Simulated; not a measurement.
## Is Re-Zn stack of (111) layers a stable metal?

The plan: relax Re-Zn stack of (111) layers, check its phonons, and, if the lattice is stable, compute its Eliashberg function and ρ(T).

Program: an electronic-structure code. Level of theory: DFT PBE, scalar-relativistic, plane waves, PAW; PAW set soft_1. Results are calculated unless marked as measured.

Most raw output is cut from this account.

## Step 1: Starting point

The cell holds 2 atoms: 1 Re and 1 Zn. Cell: a = 2.776 Å, b = 2.776 Å, c = 13.267 Å, α = 90.0°, β = 90.0°, γ = 120.0°. Vacuum lies along c.

## Step 2: Relaxing cell and atoms

The structure is brought to rest under this functional.

The input, input.yaml:

```yaml
crystal:
  lattice:
    - [2.77596, 0.0, 0.0]
    - [-1.38798, 2.40405, 0.0]
    - [0.0, 0.0, 13.26656]
  atoms:
    - { symbol: Re, position: [0.0, 0.0, 0.4145762] }
    - { symbol: Zn, position: [0.33333333, 0.66666667, 0.5854238] }
  periodic: [true, true, false]
kpoints:
  mp_grid: { grid: [12, 12, 1] }
hamiltonian:
  xc: pbe
  pseudopotentials: { kind: paw, paw: { folder: soft_1 } }
scf:
  occupations: { method: gaussian, width: 0.1 }
output:
  forces: true
  stress: true
  eigenvalues: true
relax:
  adjacent_minimum: "off"
  f_tol: 0.005
  max_steps: 80
  cell: { stress_2d_tol: 0.02 }
```

Started as:

```bash
dft run input.yaml --threads 4 --pin off --max-ram 12288MiB --backend cpu --events-out ev --progress --plain --runs-dir out
```

Run time: 14 s. Hardware: 4 threads of Arm Neoverse V2, shared host; peak memory 0.48 GiB; 52 s of CPU time.

Step by step:

```csv
step,energy less that of the first step (eV),largest force component (eV/Å),volume (Å³)
1,0.0000,0.3049,189.08
2,-0.2573,0.5603,171.09
3,-0.2837,0.1687,170.13
4,-0.2866,0.0196,169.51
5,-0.2866,0.0017,169.69
6,-0.2867,0.0002,169.63
7*,-0.2844,0.0004,169.63
```

Relaxation steps marked * repeat the geometry before them on a plane-wave basis chosen anew for their cell, so energy and pressure can jump there.

Forces are held to the 6 operations that the run works with; a distortion that breaks them can't arise in this run.

```csv
cell as run,before,after,change
a (Å),2.776,2.629,-5.3 %
b (Å),2.776,2.629,-5.3 %
```

The atoms that moved most (Å, along periodic axes as changes of fractional coordinates times the final cell, across vacuum about the mean position):

```csv
atom,dx,dy,dz,length
Re1,0.000,0.000,-0.032,0.032
Zn2,0.000,0.000,0.032,0.032
```

The relaxed structure:

```cif
data_structure
_symmetry_space_group_name_H-M 'P 1'
_symmetry_Int_Tables_number 1
_cell_length_a 2.6293
_cell_length_b 2.6293
_cell_length_c 28.3331
_cell_angle_alpha 90.000
_cell_angle_beta 90.000
_cell_angle_gamma 120.000
_cell_volume 169.63
loop_
_atom_site_label
_atom_site_type_symbol
_atom_site_fract_x
_atom_site_fract_y
_atom_site_fract_z
_atom_site_occupancy
Re1 Re 0.00000 0.00000 0.19300 1
Zn2 Zn 0.33333 0.66667 0.27523 1
```

Numbers from this step:

* metallic on mesh: yes
* gap on the k-mesh: 0 eV

The relaxation ends with a largest force component of 3.9e-4 eV/Å.

## Step 3: Tight relaxation

Residual forces and stress shift phonon frequencies, so the cell is relaxed again, with tight thresholds and the mesh and smearing of this input.

input.yaml, the sections that differ from step 2:

```yaml
crystal:
  lattice:
    - [2.6292780313, 0.0, 0.0]
    - [-1.3146390156, 2.2770215687, 0.0]
    - [0.0, 0.0, 28.3331198725]
  atoms:
    - { symbol: Re, position: [0.0, 0.0, 0.193001707] }
    - { symbol: Zn, position: [0.3333333333, 0.6666666667, 0.2752333501] }
  periodic: [true, true, false]
scf:
  occupations: { method: methfessel_paxton, width: 0.2 }
relax:
  adjacent_minimum: "off"
  f_tol: 0.001
  max_steps: 60
  cell: { stress_2d_tol: 0.002 }
# kpoints, hamiltonian, output: as in step 2
```

Elapsed: 11 s, on 4 threads; peak memory 0.46 GiB.

Little changed from the start: no atom moved by 0.005 Å and no cell edge by 0.1 %.

## Step 4: Phonons: q 2×2×1, k 8×8×1

Couplings are defined for a stable lattice alone, so phonons come first.

The input, input.yaml:

```yaml
crystal:
  lattice:
    - [2.6284267277, 0.0, 0.0]
    - [-1.3142133638, 2.2762843181, 0.0]
    - [0.0, 0.0, 28.3331198725]
  atoms:
    - { symbol: Re, position: [0.0, 0.0, 0.1929430343] }
    - { symbol: Zn, position: [0.3333333333, 0.6666666667, 0.2752920228] }
  periodic: [true, true, false]
kpoints:
  mp_grid: { grid: [8, 8, 1] }
hamiltonian:
  xc: pbe
  pseudopotentials: { kind: paw, paw: { folder: soft_1 } }
scf:
  occupations: { method: methfessel_paxton, width: 0.2 }
output:
  eigenvalues: true
phonons:
  method: dfpt
  qmesh: [2, 2, 1]
  temperatures: { t_max: 1000, t_step: 50 }
  qpath:
    path:
      - [0.0, 0.0, 0.0]
      - [0.5, 0.0, 0.0]
      - [0.33333333, 0.33333333, 0.0]
      - [0.0, 0.0, 0.0]
    npoints: 10
```

The job ended after 18 s (4 threads; peak memory 0.67 GiB; 67 s of CPU time).

Numbers from this step:

```
share of imaginary modes in the plain interpolation between solved wavevectors : 0.2978
highest frequency, solved or plainly interpolated                              : 217.6 cm⁻¹
```

Solved on the 2×2×1 mesh alone; all other wavevectors are interpolated. The phonon branches at the labelled points (cm⁻¹):

```csv
point,branch 1,branch 2,branch 3,branch 4,branch 5,branch 6
Γ,0,0,0,62,62,132
halfway,-70,-47,97,116,156,160
M,-102,-58,111,125,212,218
halfway,-63,-28,111,149,198,205
K,-67,100,142,151,180,188
halfway,-65,-35,111,117,163,169
Γ,0,0,0,62,62,132
```

Lowest modes at the softest wavevector of the mesh. Modes at q = (0.500, 0.500, 0.000), with each element's share of the kinetic energy (negative means imaginary):

```csv
mode,frequency (cm⁻¹),Re %,Zn %
1,-102.5,100,0
2,-58.0,94,6
3,110.9,4,96
4,125.0,0,100
5,211.5,5,95
6,217.6,98,2
```

Displacements in mode 1 (-102.5 cm⁻¹), the largest set to 1, in the home cell:
```
Re1 0.58 1.00 0.00
Zn2 0.04 0.07 0.00
```

Displacements in mode 6 (217.6 cm⁻¹), the largest set to 1, in the home cell:
```
Re1  1.00 -0.58  0.05
Zn2  0.04 -0.02  0.27
```

Among the solved wavevectors the lowest mode, translations apart, is -102 cm⁻¹, imaginary.

## Step 5: Phonons: q 3×3×1, k 9×9×1

An imaginary mode on so few k-points may come from the sampling, so the phonons are repeated with another q and k mesh.

Edit input.yaml of step 4 so:

```diff
@@ -10,3 +10,3 @@
 kpoints:
-  mp_grid: { grid: [8, 8, 1] }
+  mp_grid: { grid: [9, 9, 1] }
 hamiltonian:
@@ -20,3 +20,3 @@
   method: dfpt
-  qmesh: [2, 2, 1]
+  qmesh: [3, 3, 1]
   temperatures: { t_max: 1000, t_step: 50 }
```

Run time: 38 s. Hardware: 4 threads; peak memory 0.79 GiB.

Numbers from this step:

| Item | Value |
| --- | --- |
| share of imaginary modes in the plain interpolation between solved wavevectors | 0.0159 |
| highest frequency, solved or plainly interpolated | 230.1 cm⁻¹ |

Solved on the 3×3×1 mesh alone; all other wavevectors are interpolated. Phonon branches along the path, in cm⁻¹:

```csv
point,branch 1,branch 2,branch 3,branch 4,branch 5,branch 6
Γ,0,0,0,68,68,158
halfway,36,53,102,119,164,173
M,72,78,115,124,215,230
halfway,88,112,121,147,206,217
K,99,113,166,184,184,190
halfway,48,79,115,121,173,181
Γ,0,0,0,68,68,158
```

Lowest modes at the softest wavevector of the mesh. The modes at q = (0.000, -0.333, 0.000) (shares of kinetic energy by element, %):

```csv
mode,frequency (cm⁻¹),Re %,Zn %
1,57.3,80,20
2,63.4,98,2
3,114.1,2,98
4,118.5,15,85
5,192.7,25,75
6,201.3,80,20
```

Displacements in mode 1 (57.3 cm⁻¹), the largest set to 1, in the home cell (x, y, z of the real part, then of the imaginary part):
```
Re1  0.00 -0.04  0.98  0.00 -0.07 -0.21
Zn2  0.00  0.32 -0.23  0.00  0.12 -0.73
```

Displacements in mode 2 (63.4 cm⁻¹), the largest set to 1, in the home cell (x, y, z of the real part, then of the imaginary part):
```
Re1  1.00  0.00  0.00  0.00  0.00  0.00
Zn2  0.01  0.00  0.00 -0.22  0.00  0.00
```

The modes has structure finer than the step of the table below, so its rows give means over 10 cm⁻¹, whole bins alone (the curve runs from -27 to 246 cm⁻¹). Peaks (cm⁻¹: height): Re 71.0: 0.0355, 77.9: 0.0398, 88.2: 0.0282, 105.4: 0.0175, 115.7: 0.0184, 205.1: 0.0252, 220.6: 0.0152; Zn 115.7: 0.112, 157.0: 0.0248, 196.5: 0.0275.

Phonopy on the run's constants, 21x21x1 mesh, Gaussian sigma 2.0 cm⁻¹. The modes by wavenumber; means over each step; values in 1/cm⁻¹/cell:

```csv
wavenumber (cm⁻¹),Re,Zn
-20,0.00343,0.00114
-10,0.00338,0.00110
0,0.00126,4.1e-4
10,0.00280,8.7e-4
20,0.00524,0.00148
30,0.00744,0.00191
40,0.00999,0.00203
50,0.0136,0.00243
60,0.0189,0.00322
70,0.0281,0.00636
80,0.0299,0.0106
90,0.0233,0.0106
100,0.0124,0.0120
110,0.0126,0.0454
120,0.0132,0.0608
130,0.00792,0.0186
140,0.00700,0.0120
150,0.00654,0.0110
160,0.0105,0.0186
170,0.00634,0.00919
180,0.00709,0.00807
190,0.0116,0.0148
200,0.0193,0.0251
210,0.0189,0.0185
220,0.0127,0.00308
230,0.00626,7.3e-4
240,1.4e-5,1.1e-6
```

No LO-TO term; unit eigenvectors of the mass-weighted matrix. The modes at Γ (shares of kinetic energy by element, %):

```csv
mode,frequency (cm⁻¹),symmetry,Re %,Zn %
1,0.0,unnamed,74,26
2,0.0,unnamed,74,26
3,0.0,unnamed,74,26
4,68.5,E,26,74
5,68.5,E,26,74
6,158.0,A1,26,74
```

Displacements in mode 4 (68.5 cm⁻¹), the largest set to 1:
```
Re1 -0.35 -0.21  0.00
Zn2  1.00  0.59  0.00
```

Displacements in mode 6 (158.0 cm⁻¹), the largest set to 1:
```
Re1  0.00  0.00 -0.35
Zn2  0.00  0.00  1.00
```

Among the solved wavevectors the lowest mode, translations apart, is 57.3 cm⁻¹, so these are real on this k mesh. This mesh lacks the wavevector at which the coarser one was unstable.

## Step 6: Resistivity: q 3×3×1, k 9×9×1, scattering 18×18×1

Phonons, couplings and the Boltzmann equation in one run.

Edit input.yaml of step 5 so:

```diff
@@ -29 +29,5 @@
     npoints: 10
+  electrical_resistivity:
+    mesh: [18, 18, 1]
+    temperatures: [20.0, 50.0, 77.0, 100.0, 150.0, 200.0, 300.0, 400.0, 600.0, 800.0]
+  superconductivity: { mesh: [18, 18, 1] }
```

The job ended after 59 s (4 threads; peak memory 1.6 GiB).

The run ended with an error.

The program's message: “electrical resistivity: the phonon self-energy gives or leaves a mode of imaginary frequency on the scattering mesh, on its own coarse k mesh or nearer the zone's centre than that mesh's first points: …”

The self-energy step leaves a mode imaginary somewhere between the solved wavevectors, and the run stops; that can be an artefact of the interpolation at long waves.

## Step 7: Electron–phonon run: phonons by Fourier interpolation alone

The run is repeated with Fourier-interpolated phonons, which need no self-energy step.

Edit input.yaml of step 6 so:

```diff
@@ -33 +33,2 @@
   superconductivity: { mesh: [18, 18, 1] }
+  electron_occupations: "off"
```

The job ended after 41 s (4 threads; peak memory 0.8 GiB).

The run ended with an error.

The program's message: “electrical resistivity: the mode of lowest frequency at the wavevector [0.0556, 0.0556, 0.0000] is imaginary, -17.34 cm⁻¹ (written negative): every mode at the wavevectors of the force constants' own …”

The run stops because a mode is imaginary on the scattering mesh, where no scattering rate is defined; denser k meshes, other smearings and, between solved wavevectors, finer q meshes show whether the instability is real.

## Step 8: Summary of results

```yaml
phonon_run_of_the_rows_without_a_label_of_their_own: PBE, q 3×3×1, k 9×9×1
softest_mode_on_the_q_mesh: 57.3 cm⁻¹ at q = (0, -0.333, 0)
highest_frequency_solved_or_plainly_interpolated: 230 cm⁻¹
```

The two phonon runs disagree on stability; they sample different wavevectors on different k meshes. Spin–orbit coupling, left out here, matters for Re. The structure was built by hand as an ordered model, and its stability against other phases was not tested.

[Logs are printed without paths, hosts, clocks, repeated set-up lines and the standing remarks that a program may print on its own settings, such as how far it seeks lower states.]

[Hosts, paths, dates, database ids (printed as entryN), source tags and the programs' standing remarks are cut or masked in the printed files.]
